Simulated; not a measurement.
# Calculated records

**AgC (built on the sites of a database entry of TlC): relaxing the cell for a phonon run**

It takes space group Fm-3m (No. 225, cubic). Conventional cell: a = 4.521 Å, b = 4.521 Å, c = 4.521 Å, α = 90.00°, β = 90.00°, γ = 90.00°. Ag has 6 C at 2.26 Å nearest. C has 6 Ag at 2.26 Å nearest. Farther neighbours are not listed.

| Item | Value |
| --- | --- |
| method | DFT LDA, scalar-relativistic, plane waves, PAW |
| program | unnamed code |
| settings of one run | cutoff 420 eV, 16×16×16 k-mesh, Methfessel-Paxton occupations, smearing width 0.15 eV |
| cost | 4 runs, 5.7 s in all on 4 threads of Arm Neoverse V2, shared host (the runs of this entry) |
| notes | The structure was built from a prototype and need not be the compound’s stable phase. The runs are without spin polarisation, although the cell has an odd electron count. The starting cell was built on a prototype and not taken from a measurement, so the phase need not exist. |
| space group after relaxation (within 0.01 Å) | Fm-3m |
| lattice constant a | 4.521 Å |
| lattice constant b | 4.521 Å |
| lattice constant c | 4.521 Å |
| volume per atom | 11.5 Å³ |

The forces vanish by symmetry and the pressure is -0.003 GPa, within the tolerances set. The cell now holds 11.55 Å³/atom. The relaxation keeps the symmetry of its start, so it says nothing on stability against lower symmetry.

[Hosts, paths, dates, database ids (printed as entryN), source tags and the programs' standing remarks are cut or masked in the printed files.]
